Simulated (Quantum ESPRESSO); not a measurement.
# Si (2H polytype, cell built by hand): band edges, effective masses and transport, part 4 of 5

Aim: where do the bands of Si (2H polytype, cell built by hand) have their extrema, how heavy are electrons and holes, and what Seebeck coefficient follows?

Quantum ESPRESSO 7.5; DFT PBEsol, scalar-relativistic, plane waves, GBRV ultrasoft pseudopotentials.

So far, gap on the ground-state mesh (eV): step 2 (a first look on a coarse mesh) 0.249; step 3 (relaxation) 0.336. The relaxed cell has a = 3.824, c = 6.323 Å (conventional setting).

This is not the structure that Si takes at ambient pressure and room temperature (diamond type); it is a model or a phase of other conditions.

## Step 5: Bands over the whole zone

Transport needs the bands over the whole zone. They are solved at fixed density on 18×18×8 points, with empty bands.

nscf.in

```
 &control
  verbosity = 'high'
    calculation='nscf',
    prefix='x',
    outdir='./tmp',
    pseudo_dir='./pseudo',
 /
 &system
  nbnd = 18
    ibrav=0,
    nat=4,
    ntyp=1,
    ecutwfc=40.0,
    ecutrho=240.0,
    occupations='smearing',
    smearing='gaussian',
    degauss=0.002,
 /
 &electrons
  diago_full_acc = .true.
  diago_thr_init = 1.0d-9
    conv_thr=1.0d-12,
    mixing_beta=0.7,
    electron_maxstep=100,
 /
ATOMIC_SPECIES
 Si     28.0850  Si.upf
CELL_PARAMETERS angstrom
     3.823962164    0.000000000    0.000000000
    -1.911981082    3.311648377    0.000000000
     0.000000000    0.000000000    6.322535028
ATOMIC_POSITIONS crystal
 Si     0.333333333   0.666666667   0.562997331
 Si     0.666666667   0.333333333   0.062997331
 Si     0.333333333   0.666666667   0.937002669
 Si     0.666666667   0.333333333   0.437002669
K_POINTS automatic
 18 18 8 0 0 0
```

The run is started by

```bash
$ OMP_NUM_THREADS=1 mpirun -n 4 pw.x -nk 4 -in nscf.in > nscf.out
```

The program printed:

```text
[banner, memory and clock lines left out]
Program PWSCF v.7.5

     Atomic positions and unit cell read from directory:
     ./tmp/x.save/

     Message from routine setup:
     using ibrav=0 with symmetry is DISCOURAGED, use correct ibrav instead

     G-vector sticks info

     bravais-lattice index     =            0
     lattice parameter (alat)  =       7.2262  a.u.
     unit-cell volume          =     540.3133 (a.u.)^3
     number of atoms/cell      =            4
     number of atomic types    =            1
     number of electrons       =        16.00
     number of Kohn-Sham states=           18
     kinetic-energy cutoff     =      40.0000  Ry
     charge density cutoff     =     240.0000  Ry
     Exchange-correlation= SLA  PW   PSX  PSC
                           (   1   4  10   8   0   0   0)

     celldm(1)=   7.226241  celldm(2)=   0.000000  celldm(3)=   0.000000
     celldm(4)=   0.000000  celldm(5)=   0.000000  celldm(6)=   0.000000

     crystal axes: (cart. coord. in units of alat)
               a(1) = (   1.000000   0.000000   0.000000 )
               a(2) = (  -0.500000   0.866025   0.000000 )
               a(3) = (   0.000000   0.000000   1.653399 )

     reciprocal axes: (cart. coord. in units 2 pi/alat)
               b(1) = (  1.000000  0.577350 -0.000000 )
               b(2) = (  0.000000  1.154701  0.000000 )
               b(3) = (  0.000000 -0.000000  0.604815 )

     PseudoPot. # 1 for Si read from file:
     ./pseudo/Si.upf
     Pseudo is Ultrasoft + core correction, Zval =  4.0
     Using radial grid of  899 points,  6 beta functions with:
                l(1) =   0
                l(2) =   0
                l(3) =   1
                l(4) =   1
                l(5) =   2
                l(6) =   2
     Q(r) pseudized with  8 coefficients,  rinner =    0.900   0.900   0.900
                                                       0.900   0.900

     atomic species   valence    mass     pseudopotential
     Si                4.00    28.08500     Si( 1.00)

     24 Sym. Ops., with inversion, found (12 have fractional translation)

   Cartesian axes

     site n.     atom                  positions (alat units)
         1        Si     tau(   1) = (  -0.0000000   0.5773503   0.9308592  )
         2        Si     tau(   2) = (   0.5000000   0.2886751   0.1041597  )
         3        Si     tau(   3) = (  -0.0000000   0.5773503   1.5492392  )
         4        Si     tau(   4) = (   0.5000000   0.2886751   0.7225398  )

   Crystallographic axes

     site n.     atom                  positions (cryst. coord.)
         1        Si     tau(   1) = (  0.3333333  0.6666667  0.5629973  )
         2        Si     tau(   2) = (  0.6666667  0.3333333  0.0629973  )
         3        Si     tau(   3) = (  0.3333333  0.6666667  0.9370027  )
         4        Si     tau(   4) = (  0.6666667  0.3333333  0.4370027  )

     number of k points=   185  Gaussian smearing, width (Ry)=  0.0020
                       cart. coord. in units 2pi/alat
        k(    1) = (   0.0000000   0.0000000   0.0000000), wk =   0.0007716
        k(    2) = (   0.0000000   0.0000000   0.0756018), wk =   0.0015432
        k(    3) = (   0.0000000   0.0000000   0.1512037), wk =   0.0015432
        k(    4) = (   0.0000000   0.0000000   0.2268055), wk =   0.0015432
        k(    5) = (   0.0000000   0.0000000  -0.3024074), wk =   0.0007716
        k(    6) = (   0.0000000   0.0641500   0.0000000), wk =   0.0046296
        [...]

                       cryst. coord.
        k(    1) = (   0.0000000   0.0000000   0.0000000), wk =   0.0007716
        k(    2) = (   0.0000000   0.0000000   0.1250000), wk =   0.0015432
        k(    3) = (   0.0000000   0.0000000   0.2500000), wk =   0.0015432
        k(    4) = (   0.0000000   0.0000000   0.3750000), wk =   0.0015432
        k(    5) = (   0.0000000   0.0000000  -0.5000000), wk =   0.0007716
        k(    6) = (   0.0000000   0.0555556   0.0000000), wk =   0.0046296
        [...]

     Dense  grid:    33941 G-vectors     FFT dimensions: (  36,  36,  60)

     Smooth grid:    18511 G-vectors     FFT dimensions: (  30,  30,  50)

     Dynamical RAM for                 wfc:       0.63 MB

     Dynamical RAM for     wfc (w. buffer):       0.63 MB

     Dynamical RAM for           str. fact:       0.52 MB

     Dynamical RAM for           local pot:       0.00 MB

     Dynamical RAM for          nlocal pot:       2.54 MB

     Dynamical RAM for                qrad:       1.24 MB

     Dynamical RAM for          rho,v,vnew:       3.33 MB

     Dynamical RAM for           G-vectors:       2.08 MB

     Dynamical RAM for          h,s,v(r/c):       0.06 MB

     Dynamical RAM for          <psi|beta>:       0.02 MB

     Dynamical RAM for                 psi:       1.27 MB

     Dynamical RAM for                hpsi:       1.27 MB

     Dynamical RAM for                spsi:       1.27 MB

     Dynamical RAM for      wfcinit/wfcrot:       1.28 MB

     Dynamical RAM for           addusdens:      24.99 MB

     The potential is recalculated from file :
     ./tmp/x.save/charge-density

     Starting wfcs are   16 randomized atomic wfcs +    2 random wfcs

     Band Structure Calculation
     Davidson diagonalization with overlap

     Computing kpt #:     1  of    47 on this pool

     Computing kpt #:     2  of    47 on this pool

     Computing kpt #:     3  of    47 on this pool

     Computing kpt #:     4  of    47 on this pool

     Computing kpt #:     5  of    47 on this pool

     Computing kpt #:     6  of    47 on this pool

     Computing kpt #:     7  of    47 on this pool

     Computing kpt #:     8  of    47 on this pool

     Computing kpt #:     9  of    47 on this pool

     Computing kpt #:    10  of    47 on this pool

     Computing kpt #:    11  of    47 on this pool

     Computing kpt #:    12  of    47 on this pool

     Computing kpt #:    13  of    47 on this pool

     Computing kpt #:    14  of    47 on this pool

     Computing kpt #:    15  of    47 on this pool

     Computing kpt #:    16  of    47 on this pool

[...]
Computing kpt #:    40  of    47 on this pool

     Computing kpt #:    41  of    47 on this pool

     Computing kpt #:    42  of    47 on this pool

     Computing kpt #:    43  of    47 on this pool

     Computing kpt #:    44  of    47 on this pool

     Computing kpt #:    45  of    47 on this pool

     Computing kpt #:    46  of    47 on this pool

     Computing kpt #:    47  of    47 on this pool

     ethr =  1.00E-09,  avg # of iterations = 38.3

     End of band structure calculation

          k = 0.0000 0.0000 0.0000 (  2311 PWs)   bands (ev):

    -5.8540  -3.5439  -0.8807   4.8741   4.8741   6.0515   6.4093   6.4093
     7.3803   8.3598   8.3598   8.7034   9.9262  10.5444  10.5444  12.2812
    12.2812  13.3848

          k = 0.0000 0.0000 0.0756 (  2316 PWs)   bands (ev):

    -5.8031  -3.7430  -0.5858   4.9137   4.9137   5.5136   6.3095   6.3095
     7.4316   8.4478   8.4478   8.9662  10.0625  10.4221  10.4221  12.4358
    12.4358  13.4688

          k = 0.0000 0.0000 0.1512 (  2328 PWs)   bands (ev):

    -5.6512  -4.1741   0.1308   4.4454   5.0308   5.0308   6.0642   6.0642
     7.5841   8.6731   8.6731   8.9049  10.1155  10.1155  10.8626  12.8798
    12.8798  13.6835

          k = 0.0000 0.0000 0.2268 (  2334 PWs)   bands (ev):

    -5.4014  -4.6405   1.0678   3.2774   5.2201   5.2201   5.7639   5.7639
     7.8319   8.5461   8.9801   8.9801   9.7304   9.7304  12.0126  13.5619
    13.5619  13.9987

     [... levels at further points cut ...]
          k = 0.3333 0.5774-0.3024 (  2292 PWs)   bands (ev):

    -2.3727  -2.3727  -1.0523  -1.0523   1.8422   1.8422   4.3931   4.3931
     7.8938   7.8938   9.9062   9.9062  12.3978  12.3978  12.6261  12.6261
    13.4555  13.4555

     the Fermi energy is     6.5899 ev
     (compare with:     6.5843 eV, computed in scf)

     XML data file, pseudopotentials, collected wavefunctions
```

The job ended after 20 s (4 MPI ranks of Intel Xeon Platinum 8488C (Sapphire Rapids), shared host; peak memory 0.08 GiB; 80 s of CPU time).

This step gave:

* gap on the band mesh: 0.2969 eV

## Step 6: Bands along a path

Eigenvalues along a path through the zone show the dispersion between the points of the mesh.

A path through the symmetry points, for the eye.

bands.in, as its differences from nscf.in of step 5:

```diff
@@ -2,3 +2,3 @@
   verbosity = 'high'
-    calculation='nscf',
+    calculation='bands',
     prefix='x',
@@ -36,3 +36,12 @@
  Si     0.666666667   0.333333333   0.437002669
-K_POINTS automatic
- 18 18 8 0 0 0
+K_POINTS crystal
+ 75
+   0.000000000  0.000000000  0.000000000 1
+   0.062500000  0.000000000  0.000000000 1
+   0.125000000  0.000000000  0.000000000 1
+   0.187500000  0.000000000  0.000000000 1
+   0.250000000  0.000000000  0.000000000 1
+   0.312500000  0.000000000  0.000000000 1
+   0.375000000  0.000000000  0.000000000 1
+   0.437500000  0.000000000  0.000000000 1
+      [... 67 more points cut here ...]
```

The run is started by

```bash
$ OMP_NUM_THREADS=1 mpirun -n 4 pw.x -nk 4 -in bands.in > bands.out
```

The program printed:

```text
[banner, memory and clock lines left out]
Program PWSCF v.7.5

     Atomic positions and unit cell read from directory:
     ./tmp/x.save/

     Message from routine setup:
     using ibrav=0 with symmetry is DISCOURAGED, use correct ibrav instead

     G-vector sticks info

     bravais-lattice index     =            0
     lattice parameter (alat)  =       7.2262  a.u.
     unit-cell volume          =     540.3133 (a.u.)^3
     number of atoms/cell      =            4
     number of atomic types    =            1
     number of electrons       =        16.00
     number of Kohn-Sham states=           18
     kinetic-energy cutoff     =      40.0000  Ry
     charge density cutoff     =     240.0000  Ry
     Exchange-correlation= SLA  PW   PSX  PSC
                           (   1   4  10   8   0   0   0)

     celldm(1)=   7.226241  celldm(2)=   0.000000  celldm(3)=   0.000000
     celldm(4)=   0.000000  celldm(5)=   0.000000  celldm(6)=   0.000000

     crystal axes: (cart. coord. in units of alat)
               a(1) = (   1.000000   0.000000   0.000000 )
               a(2) = (  -0.500000   0.866025   0.000000 )
               a(3) = (   0.000000   0.000000   1.653399 )

     reciprocal axes: (cart. coord. in units 2 pi/alat)
               b(1) = (  1.000000  0.577350 -0.000000 )
               b(2) = (  0.000000  1.154701  0.000000 )
               b(3) = (  0.000000 -0.000000  0.604815 )

     PseudoPot. # 1 for Si read from file:
     ./pseudo/Si.upf
     Pseudo is Ultrasoft + core correction, Zval =  4.0
     Using radial grid of  899 points,  6 beta functions with:
                l(1) =   0
                l(2) =   0
                l(3) =   1
                l(4) =   1
                l(5) =   2
                l(6) =   2
     Q(r) pseudized with  8 coefficients,  rinner =    0.900   0.900   0.900
                                                       0.900   0.900

     atomic species   valence    mass     pseudopotential
     Si                4.00    28.08500     Si( 1.00)

     24 Sym. Ops., with inversion, found (12 have fractional translation)

   Cartesian axes

     site n.     atom                  positions (alat units)
         1        Si     tau(   1) = (  -0.0000000   0.5773503   0.9308592  )
         2        Si     tau(   2) = (   0.5000000   0.2886751   0.1041597  )
         3        Si     tau(   3) = (  -0.0000000   0.5773503   1.5492392  )
         4        Si     tau(   4) = (   0.5000000   0.2886751   0.7225398  )

   Crystallographic axes

     site n.     atom                  positions (cryst. coord.)
         1        Si     tau(   1) = (  0.3333333  0.6666667  0.5629973  )
         2        Si     tau(   2) = (  0.6666667  0.3333333  0.0629973  )
         3        Si     tau(   3) = (  0.3333333  0.6666667  0.9370027  )
         4        Si     tau(   4) = (  0.6666667  0.3333333  0.4370027  )

     number of k points=    75  Gaussian smearing, width (Ry)=  0.0020
                       cart. coord. in units 2pi/alat
        k(    1) = (   0.0000000   0.0000000   0.0000000), wk =   0.0266667
        k(    2) = (   0.0625000   0.0360844   0.0000000), wk =   0.0266667
        k(    3) = (   0.1250000   0.0721688   0.0000000), wk =   0.0266667
        k(    4) = (   0.1875000   0.1082532   0.0000000), wk =   0.0266667
        k(    5) = (   0.2500000   0.1443376   0.0000000), wk =   0.0266667
        k(    6) = (   0.3125000   0.1804220   0.0000000), wk =   0.0266667
        [...]

                       cryst. coord.
        k(    1) = (   0.0000000   0.0000000   0.0000000), wk =   0.0266667
        k(    2) = (   0.0625000   0.0000000   0.0000000), wk =   0.0266667
        k(    3) = (   0.1250000   0.0000000   0.0000000), wk =   0.0266667
        k(    4) = (   0.1875000  -0.0000000   0.0000000), wk =   0.0266667
        k(    5) = (   0.2500000   0.0000000   0.0000000), wk =   0.0266667
        k(    6) = (   0.3125000   0.0000000   0.0000000), wk =   0.0266667
        [...]

     Dense  grid:    33941 G-vectors     FFT dimensions: (  36,  36,  60)

     Smooth grid:    18511 G-vectors     FFT dimensions: (  30,  30,  50)

     Dynamical RAM for                 wfc:       0.63 MB

     Dynamical RAM for     wfc (w. buffer):       0.63 MB

     Dynamical RAM for           str. fact:       0.52 MB

     Dynamical RAM for           local pot:       0.00 MB

     Dynamical RAM for          nlocal pot:       2.54 MB

     Dynamical RAM for                qrad:       1.24 MB

     Dynamical RAM for          rho,v,vnew:       3.33 MB

     Dynamical RAM for           G-vectors:       2.08 MB

     Dynamical RAM for          h,s,v(r/c):       0.06 MB

     Dynamical RAM for          <psi|beta>:       0.02 MB

     Dynamical RAM for                 psi:       1.27 MB

     Dynamical RAM for                hpsi:       1.27 MB

     Dynamical RAM for                spsi:       1.27 MB

     Dynamical RAM for      wfcinit/wfcrot:       1.28 MB

     Dynamical RAM for           addusdens:      24.99 MB

     The potential is recalculated from file :
     ./tmp/x.save/charge-density

     Starting wfcs are   16 randomized atomic wfcs +    2 random wfcs

     Band Structure Calculation
     Davidson diagonalization with overlap

     Computing kpt #:     1  of    19 on this pool

     Computing kpt #:     2  of    19 on this pool

     Computing kpt #:     3  of    19 on this pool

     Computing kpt #:     4  of    19 on this pool

     Computing kpt #:     5  of    19 on this pool

     Computing kpt #:     6  of    19 on this pool

     Computing kpt #:     7  of    19 on this pool

     Computing kpt #:     8  of    19 on this pool

     Computing kpt #:     9  of    19 on this pool

     Computing kpt #:    10  of    19 on this pool

     Computing kpt #:    11  of    19 on this pool

     Computing kpt #:    12  of    19 on this pool

     Computing kpt #:    13  of    19 on this pool

     Computing kpt #:    14  of    19 on this pool

     Computing kpt #:    15  of    19 on this pool

     Computing kpt #:    16  of    19 on this pool

     Computing kpt #:    17  of    19 on this pool

     Computing kpt #:    18  of    19 on this pool

     Computing kpt #:    19  of    19 on this pool

     ethr =  1.00E-09,  avg # of iterations = 39.6

     End of band structure calculation

          k = 0.0000 0.0000 0.0000 (  2311 PWs)   bands (ev):

    -5.8540  -3.5439  -0.8807   4.8741   4.8741   6.0515   6.4093   6.4093
     7.3803   8.3598   8.3598   8.7034   9.9262  10.5444  10.5444  12.2812
    12.2812  13.3848

          k = 0.0625 0.0361 0.0000 (  2299 PWs)   bands (ev):

    -5.8081  -3.4971  -0.8545   4.4384   4.7725   5.9826   6.0325   6.3191
     7.7100   8.4021   8.5106   8.7471  10.1542  10.6157  10.7243  11.9500
    12.1907  13.6777

          k = 0.1250 0.0722 0.0000 (  2309 PWs)   bands (ev):

    -5.6710  -3.3574  -0.7833   3.5750   4.5210   5.1957   5.7755   6.0913
     7.8043   8.8774   8.8836   9.0307  10.0307  11.2203  11.3265  11.3926
    12.0353  13.8366

          k = 0.1875 0.1083 0.0000 (  2311 PWs)   bands (ev):

    -5.4449  -3.1264  -0.6968   2.6733   4.2133   4.2200   5.4334   5.8062
     7.5978   9.0920   9.2926   9.7090   9.8927  10.8847  11.9486  12.0370
    12.4965  13.3678

     [... levels at further points cut ...]
          k = 0.3333 0.5774 0.0000 (  2301 PWs)   bands (ev):

    -2.6704  -2.6704  -0.1929  -0.1929   1.1307   2.7681   2.7681   3.0181
     7.0954  11.7097  11.7605  11.7605  11.9893  11.9893  12.1826  12.1826
    13.5803  14.0788

     XML data file, pseudopotentials, collected wavefunctions
```

Elapsed: 9.5 s, on 4 MPI ranks; peak memory 0.08 GiB; 37 s of CPU time.

Electronic bands along the path, in eV, zero at the Fermi or highest occupied level of the dense run; v1 is the highest filled band, c1 the lowest empty one:

```csv
point,v4,v3,v2,v1,c1,c2,c3,c4
Γ,-1.72,-0.54,-0.18,-0.18,0.79,1.77,1.77,2.11
halfway,-3.36,-2.67,-1.61,-1.06,0.76,2.79,2.80,2.95
M,-4.92,-3.27,-3.24,-1.64,0.12,2.10,2.71,2.87
halfway,-4.96,-4.16,-3.32,-2.77,1.19,2.02,3.93,4.30
K,-5.46,-3.82,-3.82,-3.57,0.51,5.12,5.17,5.17
halfway,-3.74,-3.61,-1.82,-1.73,1.93,2.38,3.02,3.19
Γ,-1.72,-0.54,-0.18,-0.18,0.79,1.77,1.77,2.11
halfway,-1.56,-1.56,-0.53,-0.53,0.99,2.08,2.08,2.31
A,-1.12,-1.12,-1.12,-1.12,1.57,1.57,2.75,2.75
halfway,-3.14,-3.14,-2.04,-2.04,1.26,1.26,3.29,3.29
L,-2.67,-2.67,-2.63,-2.63,0.64,0.64,1.38,1.38
halfway,-3.96,-3.96,-2.35,-2.35,1.18,1.18,2.75,2.75
H,-4.75,-4.75,-2.20,-2.20,1.30,1.30,3.32,3.32
halfway,-3.02,-3.02,-2.87,-2.87,2.30,2.30,3.15,3.15
A,-1.12,-1.12,-1.12,-1.12,1.57,1.57,2.75,2.75
jump to L,-2.67,-2.67,-2.63,-2.63,0.64,0.64,1.38,1.38
halfway,-4.12,-3.11,-2.59,-2.00,0.33,0.89,2.16,3.20
M,-4.92,-3.27,-3.24,-1.64,0.12,2.10,2.71,2.87
jump to H,-4.75,-4.75,-2.20,-2.20,1.30,1.30,3.32,3.32
halfway,-5.28,-4.01,-3.07,-3.07,1.36,2.69,2.69,5.08
K,-5.46,-3.82,-3.82,-3.57,0.51,5.12,5.17,5.17
```

On this path the gap is indirect, 0.30 eV, with the valence top at Γ and the conduction bottom at M. The least direct gap is 0.97 eV.

(Part 4 of 5 ends here.)

[Launcher and loader lines and one remark on files are left out of these logs.]

[Logs are printed without paths, hosts, clocks, repeated set-up lines and the standing remarks that a program may print on its own settings, such as how far it seeks lower states.]

[Hosts, paths, dates, database ids (printed as entryN), source tags and the programs' standing remarks are cut or masked in the printed files.]
